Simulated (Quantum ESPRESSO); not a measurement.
# Carriers in SnI2 (invented, fluorite type), part 3 of 6

Aim: where do the bands of SnI2 (invented, fluorite type) have their extrema, how heavy are electrons and holes, and what Seebeck coefficient follows?

Quantum ESPRESSO 7.5; DFT PBEsol, scalar-relativistic, plane waves, PseudoDojo norm-conserving pseudopotentials.

So far, gap on the ground-state mesh (eV): step 2 (a first look on a coarse mesh) 1.26; step 3 (relaxing the structure) 1.35. The relaxed cell has a = 7.690 Å (conventional setting).

**4. Ground state**

The self-consistent density of the unstrained cell, on which its band runs build.

scf.in

```
&CONTROL
  calculation = 'scf'
  prefix      = 'x'
  outdir      = './tmp'
  pseudo_dir  = './pseudo'
  tprnfor     = .true.
  tstress     = .true.
/
&SYSTEM
  ibrav       = 0
  nat         = 3
  ntyp        = 2
  ecutwfc     = 72.0
  occupations = 'fixed'
  nbnd        = 16
/
&ELECTRONS
  conv_thr         = 1.0d-12
  mixing_beta      = 0.7
  electron_maxstep = 100
/
ATOMIC_SPECIES
 Sn    118.7100  Sn.upf
 I     126.9045  I.upf
CELL_PARAMETERS angstrom
     0.000000000    3.845065202    3.845065202
     3.845065202    0.000000000    3.845065202
     3.845065202    3.845065202    0.000000000
ATOMIC_POSITIONS crystal
 Sn     0.000000000   0.000000000   0.000000000
 I      0.250000000   0.250000000   0.250000000
 I      0.750000000   0.750000000   0.750000000
K_POINTS automatic
 6 6 6 0 0 0
```

Launch:

```
$ OMP_NUM_THREADS=1 mpirun -n 4 pw.x -nk 4 -in scf.in > scf.out
```

Output:

```text
[banner, memory and clock lines left out]
Program PWSCF v.7.5

     Message from routine setup:
     using ibrav=0 with symmetry is DISCOURAGED, use correct ibrav instead

     G-vector sticks info

     bravais-lattice index     =            0
     lattice parameter (alat)  =      10.2758  a.u.
     unit-cell volume          =     767.2515 (a.u.)^3
     number of atoms/cell      =            3
     number of atomic types    =            2
     number of electrons       =        28.00
     number of Kohn-Sham states=           16
     kinetic-energy cutoff     =      72.0000  Ry
     charge density cutoff     =     288.0000  Ry
     scf convergence threshold =      1.0E-12
     mixing beta               =       0.7000
     number of iterations used =            8  plain     mixing
     Exchange-correlation= PBESOL
                           (   1   4  10   8   0   0   0)

     celldm(1)=  10.275846  celldm(2)=   0.000000  celldm(3)=   0.000000
     celldm(4)=   0.000000  celldm(5)=   0.000000  celldm(6)=   0.000000

     crystal axes: (cart. coord. in units of alat)
               a(1) = (   0.000000   0.707107   0.707107 )
               a(2) = (   0.707107   0.000000   0.707107 )
               a(3) = (   0.707107   0.707107   0.000000 )

     reciprocal axes: (cart. coord. in units 2 pi/alat)
               b(1) = ( -0.707107  0.707107  0.707107 )
               b(2) = (  0.707107 -0.707107  0.707107 )
               b(3) = (  0.707107  0.707107 -0.707107 )

     PseudoPot. # 1 for Sn read from file:
     ./pseudo/Sn.upf
     Pseudo is Norm-conserving + core correction, Zval = 14.0
     Using radial grid of 1628 points,  6 beta functions with:
                l(1) =   0
                l(2) =   0
                l(3) =   1
                l(4) =   1
                l(5) =   2
                l(6) =   2

     PseudoPot. # 2 for I  read from file:
     ./pseudo/I.upf
     Pseudo is Norm-conserving + core correction, Zval =  7.0
     Using radial grid of 1182 points,  6 beta functions with:
                l(1) =   0
                l(2) =   0
                l(3) =   1
                l(4) =   1
                l(5) =   2
                l(6) =   2

     atomic species   valence    mass     pseudopotential
     Sn               14.00   118.71000     Sn( 1.00)
     I                 7.00   126.90450     I ( 1.00)

     48 Sym. Ops., with inversion, found

   Cartesian axes

     site n.     atom                  positions (alat units)
         1        Sn     tau(   1) = (   0.0000000   0.0000000   0.0000000  )
         2        I      tau(   2) = (   0.3535534   0.3535534   0.3535534  )
         3        I      tau(   3) = (   1.0606602   1.0606602   1.0606602  )

     number of k points=    16
                       cart. coord. in units 2pi/alat
        k(    1) = (   0.0000000   0.0000000   0.0000000), wk =   0.0092593
        k(    2) = (   0.1178511   0.1178511  -0.1178511), wk =   0.0740741
        k(    3) = (   0.2357023   0.2357023  -0.2357023), wk =   0.0740741
        k(    4) = (  -0.3535534  -0.3535534   0.3535534), wk =   0.0370370
        k(    5) = (   0.2357023   0.0000000  -0.0000000), wk =   0.0555556
        k(    6) = (   0.3535534   0.1178511  -0.1178511), wk =   0.2222222
        k(    7) = (  -0.2357023  -0.4714045   0.4714045), wk =   0.2222222
        k(    8) = (  -0.1178511  -0.3535534   0.3535534), wk =   0.2222222
        k(    9) = (   0.0000000  -0.2357023   0.2357023), wk =   0.1111111
        k(   10) = (   0.4714045   0.0000000  -0.0000000), wk =   0.0555556
        k(   11) = (  -0.1178511  -0.5892557   0.5892557), wk =   0.2222222
        k(   12) = (  -0.0000000  -0.4714045   0.4714045), wk =   0.1111111
        k(   13) = (  -0.7071068   0.0000000   0.0000000), wk =   0.0277778
        k(   14) = (  -0.2357023  -0.4714045   0.7071068), wk =   0.2222222
        k(   15) = (  -0.1178511  -0.3535534   0.5892557), wk =   0.2222222
        k(   16) = (  -0.7071068   0.2357023   0.0000000), wk =   0.1111111

     Dense  grid:    63375 G-vectors     FFT dimensions: (  60,  60,  60)

     Initial potential from superposition of free atoms

     starting charge      27.9985, renormalised to      28.0000
     Starting wfcs are   17 randomized atomic wfcs

     per-process dynamical memory:    54.9 Mb

     Self-consistent Calculation

     iteration #  1     ecut=    72.00 Ry     beta= 0.70
     Davidson diagonalization with overlap
     ethr =  1.00E-02,  avg # of iterations =  2.0

     Threshold (ethr) on eigenvalues was too large:
     Diagonalizing with lowered threshold

     Davidson diagonalization with overlap
     ethr =  2.04E-04,  avg # of iterations =  3.1

     total energy              =    -209.12793308 Ry
     estimated scf accuracy    <       0.05208187 Ry

     iteration #  2     ecut=    72.00 Ry     beta= 0.70
     Davidson diagonalization with overlap
     ethr =  1.86E-04,  avg # of iterations =  3.0

     total energy              =    -209.14326380 Ry
     estimated scf accuracy    <       0.02480492 Ry

     iteration #  3     ecut=    72.00 Ry     beta= 0.70
     Davidson diagonalization with overlap
     ethr =  8.86E-05,  avg # of iterations =  2.2

     total energy              =    -209.14828182 Ry
     estimated scf accuracy    <       0.00020134 Ry

     iteration #  4     ecut=    72.00 Ry     beta= 0.70
     Davidson diagonalization with overlap
     ethr =  7.19E-07,  avg # of iterations =  6.4

     total energy              =    -209.14838030 Ry
     estimated scf accuracy    <       0.00007894 Ry

     iteration #  5     ecut=    72.00 Ry     beta= 0.70
     Davidson diagonalization with overlap
     ethr =  2.82E-07,  avg # of iterations =  1.1

     total energy              =    -209.14835966 Ry
     estimated scf accuracy    <       0.00003417 Ry

     iteration #  6     ecut=    72.00 Ry     beta= 0.70
     Davidson diagonalization with overlap
     ethr =  1.22E-07,  avg # of iterations =  2.5

     total energy              =    -209.14837220 Ry
     estimated scf accuracy    <       0.00000497 Ry

     iteration #  7     ecut=    72.00 Ry     beta= 0.70
     Davidson diagonalization with overlap
     ethr =  1.77E-08,  avg # of iterations =  1.4

     total energy              =    -209.14837203 Ry
     estimated scf accuracy    <       0.00000099 Ry

     iteration #  8     ecut=    72.00 Ry     beta= 0.70
     Davidson diagonalization with overlap
     ethr =  3.55E-09,  avg # of iterations =  2.9

     total energy              =    -209.14837224 Ry
     estimated scf accuracy    <          7.4E-09 Ry

     iteration #  9     ecut=    72.00 Ry     beta= 0.70
     Davidson diagonalization with overlap
     ethr =  2.63E-11,  avg # of iterations =  5.0

     total energy              =    -209.14837224 Ry
     estimated scf accuracy    <          1.7E-10 Ry

     iteration # 10     ecut=    72.00 Ry     beta= 0.70
     Davidson diagonalization with overlap
     ethr =  6.13E-13,  avg # of iterations =  3.4

     total energy              =    -209.14837224 Ry
     estimated scf accuracy    <          5.6E-11 Ry

     iteration # 11     ecut=    72.00 Ry     beta= 0.70
     Davidson diagonalization with overlap
     ethr =  2.01E-13,  avg # of iterations =  1.9

     total energy              =    -209.14837224 Ry
     estimated scf accuracy    <          2.5E-11 Ry

     iteration # 12     ecut=    72.00 Ry     beta= 0.70
     Davidson diagonalization with overlap
     ethr =  1.00E-13,  avg # of iterations =  2.3

     total energy              =    -209.14837224 Ry
     estimated scf accuracy    <          2.1E-12 Ry

     iteration # 13     ecut=    72.00 Ry     beta= 0.70
     Davidson diagonalization with overlap
     ethr =  1.00E-13,  avg # of iterations =  1.0

     End of self-consistent calculation

          k = 0.0000 0.0000 0.0000 (  7823 PWs)   bands (ev):

   -16.3956 -16.3956 -16.3946 -16.3946 -16.3946  -7.9557  -6.4579  -0.2809
     2.2023   2.2023   2.2023   3.3366   3.3366   3.3366   6.4373   6.4373

          k = 0.1179 0.1179-0.1179 (  7895 PWs)   bands (ev):

   -16.3956 -16.3956 -16.3949 -16.3944 -16.3944  -7.8506  -6.5441  -0.6641
     2.0493   2.1600   2.1600   3.2279   3.2279   3.9939   6.6104   6.6734

          k = 0.2357 0.2357-0.2357 (  7918 PWs)   bands (ev):

   -16.3957 -16.3957 -16.3956 -16.3939 -16.3939  -7.5616  -6.7952  -1.3016
     2.1083   2.1083   2.1306   2.9826   2.9826   4.4778   7.2994   7.2994

          k =-0.3536-0.3536 0.3536 (  7954 PWs)   bands (ev):

   -16.3959 -16.3957 -16.3957 -16.3937 -16.3937  -7.1888  -7.1492  -1.5729
     2.1008   2.1008   2.2142   2.8469   2.8469   4.5709   7.7318   7.7318

          k = 0.2357 0.0000-0.0000 (  7911 PWs)   bands (ev):

   -16.3957 -16.3955 -16.3953 -16.3942 -16.3942  -7.8200  -6.5601  -0.7992
     1.7689   1.7689   2.7224   3.3706   3.6886   3.6886   6.1484   7.0017

          k = 0.3536 0.1179-0.1179 (  7927 PWs)   bands (ev):

   -16.3958 -16.3957 -16.3955 -16.3940 -16.3938  -7.6064  -6.7239  -1.3697
     1.5708   1.6242   2.8872   3.2461   3.7131   4.1647   6.6284   7.5995

          k =-0.2357-0.4714 0.4714 (  7917 PWs)   bands (ev):

   -16.3959 -16.3956 -16.3955 -16.3941 -16.3936  -7.2747  -7.0188  -1.7638
     1.5979   1.6415   2.5668   3.4228   3.6319   4.2625   7.6304   7.8920

          k =-0.1179-0.3536 0.3536 (  7891 PWs)   bands (ev):

   -16.3957 -16.3956 -16.3955 -16.3941 -16.3938  -7.3792  -6.9298  -1.6634
     1.6042   1.9925   2.3037   3.0378   3.8467   4.3258   7.3851   7.7178

          k = 0.0000-0.2357 0.2357 (  7896 PWs)   bands (ev):

[...]
k = 0.4714 0.0000-0.0000 (  7920 PWs)   bands (ev):

[...]
k =-0.1179-0.5893 0.5893 (  7933 PWs)   bands (ev):

[...]
k =-0.0000-0.4714 0.4714 (  7904 PWs)   bands (ev):

[...]
k =-0.7071 0.0000 0.0000 (  7912 PWs)   bands (ev):

   -16.3972 -16.3959 -16.3952 -16.3931 -16.3931  -7.3250  -6.8360  -2.2089
     1.0174   1.0174   3.1147   4.4127   4.4127   4.8002   6.5066   8.5540

          k =-0.2357-0.4714 0.7071 (  7924 PWs)   bands (ev):

   -16.3958 -16.3957 -16.3954 -16.3941 -16.3935  -7.3889  -6.8765  -1.8280
     1.1591   1.7868   2.6656   3.7601   3.8966   4.3240   7.1087   7.7845

          k =-0.1179-0.3536 0.5893 (  7930 PWs)   bands (ev):

   -16.3958 -16.3955 -16.3952 -16.3948 -16.3933  -7.1204  -7.1099  -2.0468
     0.9993   2.1802   2.2541   3.8070   4.1900   4.3223   7.7148   7.9296

          k =-0.7071 0.2357 0.0000 (  7938 PWs)   bands (ev):

   -16.3962 -16.3958 -16.3953 -16.3942 -16.3931  -7.2142  -6.9710  -2.1916
     0.8446   1.6128   3.1240   3.4785   4.4979   4.7013   7.4486   7.8534

     highest occupied, lowest unoccupied level (ev):     4.8002    6.1484

!    total energy              =    -209.14837224 Ry
     estimated scf accuracy    <          1.6E-13 Ry

     The total energy is the sum of the following terms:
     one-electron contribution =     -81.99183548 Ry
     hartree contribution      =      53.94918894 Ry
     xc contribution           =     -59.36935657 Ry
     ewald contribution        =    -121.73636914 Ry

     convergence has been achieved in  13 iterations

     Forces acting on atoms (cartesian axes, Ry/au):

     atom    1 type  1   force =    -0.00000000   -0.00000000   -0.00000000
     atom    2 type  2   force =     0.00000000    0.00000000    0.00000000
     atom    3 type  2   force =    -0.00000000   -0.00000000   -0.00000000

     Total force =     0.000000     Total SCF correction =     0.000000

     Computing stress (Cartesian axis) and pressure

          total   stress  (Ry/bohr**3)                   (kbar)     P=        0.26
   0.00000175  -0.00000000  -0.00000000            0.26       -0.00       -0.00
  -0.00000000   0.00000175  -0.00000000           -0.00        0.26       -0.00
  -0.00000000  -0.00000000   0.00000175           -0.00       -0.00        0.26

     XML data file, charge density, pseudopotentials, collected wavefunctions
```

The job ended after 18 s (4 MPI ranks of Arm Neoverse V1, shared host; peak memory 0.12 GiB; 70 s of CPU time).

At this level the gap is 1.35 eV on the k-mesh of the self-consistent run, which can miss the band edges.

**5. Bands over the whole zone**

A mesh of 14×14×14 points at fixed density shows where the extrema lie and feeds the interpolation.

nscf.in, as its differences from scf.in of step 4:

```diff
@@ -1,3 +1,4 @@
 &CONTROL
-  calculation = 'scf'
+  verbosity = 'high'
+  calculation = 'nscf'
   prefix      = 'x'
@@ -5,6 +6,5 @@
   pseudo_dir  = './pseudo'
-  tprnfor     = .true.
-  tstress     = .true.
 /
 &SYSTEM
+  nbnd = 23
   ibrav       = 0
@@ -14,5 +14,6 @@
   occupations = 'fixed'
-  nbnd        = 16
 /
 &ELECTRONS
+  diago_full_acc = .true.
+  diago_thr_init = 1.0d-9
   conv_thr         = 1.0d-12
@@ -33,2 +34,2 @@
 K_POINTS automatic
- 6 6 6 0 0 0
+ 14 14 14 0 0 0
```

Launch:

```
$ OMP_NUM_THREADS=1 mpirun -n 4 pw.x -nk 4 -in nscf.in > nscf.out
```

Output:

```text
[banner, memory and clock lines left out]
Program PWSCF v.7.5

     Atomic positions and unit cell read from directory:
     ./tmp/x.save/

     Message from routine setup:
     using ibrav=0 with symmetry is DISCOURAGED, use correct ibrav instead

     G-vector sticks info

     bravais-lattice index     =            0
     lattice parameter (alat)  =      10.2758  a.u.
     unit-cell volume          =     767.2515 (a.u.)^3
     number of atoms/cell      =            3
     number of atomic types    =            2
     number of electrons       =        28.00
     number of Kohn-Sham states=           23
     kinetic-energy cutoff     =      72.0000  Ry
     charge density cutoff     =     288.0000  Ry
     Exchange-correlation= PBESOL
                           (   1   4  10   8   0   0   0)

     celldm(1)=  10.275846  celldm(2)=   0.000000  celldm(3)=   0.000000
     celldm(4)=   0.000000  celldm(5)=   0.000000  celldm(6)=   0.000000

     crystal axes: (cart. coord. in units of alat)
               a(1) = (   0.000000   0.707107   0.707107 )
               a(2) = (   0.707107   0.000000   0.707107 )
               a(3) = (   0.707107   0.707107   0.000000 )

     reciprocal axes: (cart. coord. in units 2 pi/alat)
               b(1) = ( -0.707107  0.707107  0.707107 )
               b(2) = (  0.707107 -0.707107  0.707107 )
               b(3) = (  0.707107  0.707107 -0.707107 )

     PseudoPot. # 1 for Sn read from file:
     ./pseudo/Sn.upf
     Pseudo is Norm-conserving + core correction, Zval = 14.0
     Using radial grid of 1628 points,  6 beta functions with:
                l(1) =   0
                l(2) =   0
                l(3) =   1
                l(4) =   1
                l(5) =   2
                l(6) =   2

     PseudoPot. # 2 for I  read from file:
     ./pseudo/I.upf
     Pseudo is Norm-conserving + core correction, Zval =  7.0
     Using radial grid of 1182 points,  6 beta functions with:
                l(1) =   0
                l(2) =   0
                l(3) =   1
                l(4) =   1
                l(5) =   2
                l(6) =   2

     atomic species   valence    mass     pseudopotential
     Sn               14.00   118.71000     Sn( 1.00)
     I                 7.00   126.90450     I ( 1.00)

     48 Sym. Ops., with inversion, found

   Cartesian axes

     site n.     atom                  positions (alat units)
         1        Sn     tau(   1) = (   0.0000000   0.0000000   0.0000000  )
         2        I      tau(   2) = (   0.3535534   0.3535534   0.3535534  )
         3        I      tau(   3) = (   1.0606602   1.0606602   1.0606602  )

   Crystallographic axes

     site n.     atom                  positions (cryst. coord.)
         1        Sn     tau(   1) = (  0.0000000  0.0000000  0.0000000  )
         2        I      tau(   2) = (  0.2500000  0.2500000  0.2500000  )
         3        I      tau(   3) = (  0.7500000  0.7500000  0.7500000  )

     number of k points=   104
                       cart. coord. in units 2pi/alat
        k(    1) = (   0.0000000   0.0000000   0.0000000), wk =   0.0007289
        k(    2) = (   0.0505076   0.0505076  -0.0505076), wk =   0.0058309
        k(    3) = (   0.1010153   0.1010153  -0.1010153), wk =   0.0058309
        k(    4) = (   0.1515229   0.1515229  -0.1515229), wk =   0.0058309
        k(    5) = (   0.2020305   0.2020305  -0.2020305), wk =   0.0058309
        k(    6) = (   0.2525381   0.2525381  -0.2525381), wk =   0.0058309
        [...]

                       cryst. coord.
        k(    1) = (   0.0000000   0.0000000   0.0000000), wk =   0.0007289
        k(    2) = (  -0.0000000  -0.0000000   0.0714286), wk =   0.0058309
        k(    3) = (  -0.0000000  -0.0000000   0.1428571), wk =   0.0058309
        k(    4) = (  -0.0000000  -0.0000000   0.2142857), wk =   0.0058309
        k(    5) = (  -0.0000000  -0.0000000   0.2857143), wk =   0.0058309
        k(    6) = (   0.0000000   0.0000000   0.3571429), wk =   0.0058309
        [...]

     Dense  grid:    63375 G-vectors     FFT dimensions: (  60,  60,  60)

     Dynamical RAM for                 wfc:       2.78 MB

     Dynamical RAM for     wfc (w. buffer):       2.78 MB

     Dynamical RAM for           str. fact:       1.93 MB

     Dynamical RAM for           local pot:       0.00 MB

     Dynamical RAM for          nlocal pot:       6.52 MB

     Dynamical RAM for                qrad:       2.73 MB

     Dynamical RAM for          rho,v,vnew:       7.84 MB

     Dynamical RAM for           G-vectors:       4.11 MB

     Dynamical RAM for          h,s,v(r/c):       0.10 MB

     Dynamical RAM for          <psi|beta>:       0.02 MB

     Dynamical RAM for                 psi:       5.56 MB

     Dynamical RAM for                hpsi:       5.56 MB

     Dynamical RAM for      wfcinit/wfcrot:       5.57 MB

     The potential is recalculated from file :
     ./tmp/x.save/charge-density

     Starting wfcs are   17 randomized atomic wfcs +    6 random wfcs

     Band Structure Calculation
     Davidson diagonalization with overlap

     Computing kpt #:     1  of    26 on this pool

     Computing kpt #:     2  of    26 on this pool

     Computing kpt #:     3  of    26 on this pool

     Computing kpt #:     4  of    26 on this pool

     Computing kpt #:     5  of    26 on this pool

     Computing kpt #:     6  of    26 on this pool

     Computing kpt #:     7  of    26 on this pool

     Computing kpt #:     8  of    26 on this pool

     Computing kpt #:     9  of    26 on this pool

     Computing kpt #:    10  of    26 on this pool

     Computing kpt #:    11  of    26 on this pool

     Computing kpt #:    12  of    26 on this pool

     Computing kpt #:    13  of    26 on this pool

     Computing kpt #:    14  of    26 on this pool

     Computing kpt #:    15  of    26 on this pool

     Computing kpt #:    16  of    26 on this pool

     Computing kpt #:    17  of    26 on this pool

     Computing kpt #:    18  of    26 on this pool

     Computing kpt #:    19  of    26 on this pool

     Computing kpt #:    20  of    26 on this pool

     Computing kpt #:    21  of    26 on this pool

     Computing kpt #:    22  of    26 on this pool

     Computing kpt #:    23  of    26 on this pool

     Computing kpt #:    24  of    26 on this pool

     Computing kpt #:    25  of    26 on this pool

     Computing kpt #:    26  of    26 on this pool

     ethr =  1.00E-09,  avg # of iterations = 35.3

     End of band structure calculation

          k = 0.0000 0.0000 0.0000 (  7823 PWs)   bands (ev):

   -16.3956 -16.3956 -16.3946 -16.3946 -16.3946  -7.9557  -6.4579  -0.2809
     2.2023   2.2023   2.2023   3.3366   3.3366   3.3366   6.4373   6.4373
     6.4373  10.1940  10.1940  10.6108  15.0672  15.0672  15.0672

          k = 0.0505 0.0505-0.0505 (  7865 PWs)   bands (ev):

   -16.3956 -16.3956 -16.3947 -16.3946 -16.3946  -7.9361  -6.4738  -0.3607
     2.1395   2.1930   2.1930   3.3160   3.3160   3.5124   6.4526   6.4805
     6.4805  10.2871  10.2871  10.7483  14.6615  14.9788  14.9788

          k = 0.1010 0.1010-0.1010 (  7874 PWs)   bands (ev):

   -16.3956 -16.3956 -16.3948 -16.3944 -16.3944  -7.8781  -6.5213  -0.5740
     2.0610   2.1694   2.1694   3.2558   3.2558   3.8736   6.5451   6.6109
     6.6109  10.5520  10.5520  11.1135  13.9067  14.6817  14.6817

          k = 0.1515 0.1515-0.1515 (  7922 PWs)   bands (ev):

   -16.3956 -16.3956 -16.3951 -16.3943 -16.3943  -7.7843  -6.5999  -0.8564
     2.0494   2.1413   2.1413   3.1632   3.1632   4.2007   6.8114   6.8244
     6.8244  10.9463  10.9463  11.5186  13.3228  14.1922  14.1922

     [... levels at further points cut ...]
          k =-0.7071 0.3030-0.0000 (  7930 PWs)   bands (ev):

   -16.3957 -16.3956 -16.3953 -16.3947 -16.3931  -7.1498  -7.0417  -2.1869
     0.8037   1.9757   2.6349   3.5778   4.5419   4.6536   7.6918   7.7430
     8.0971  11.0322  12.2098  12.3629  12.6270  13.5243  14.1597

     highest occupied, lowest unoccupied level (ev):     4.8002    6.1069

     XML data file, pseudopotentials, collected wavefunctions
```

Elapsed: 59 s, on 4 MPI ranks; peak memory 0.08 GiB.

This step gave:

| Property | Result |
| --- | --- |
| gap on the band mesh | 1.307 eV |

[end of part 3 of 6]

[Launcher and loader lines and one remark on files are left out of these logs.]

[Logs are printed without paths, hosts, clocks, repeated set-up lines and the standing remarks that a program may print on its own settings, such as how far it seeks lower states.]

[Hosts, paths, dates, database ids (printed as entryN), source tags and the programs' standing remarks are cut or masked in the printed files.]
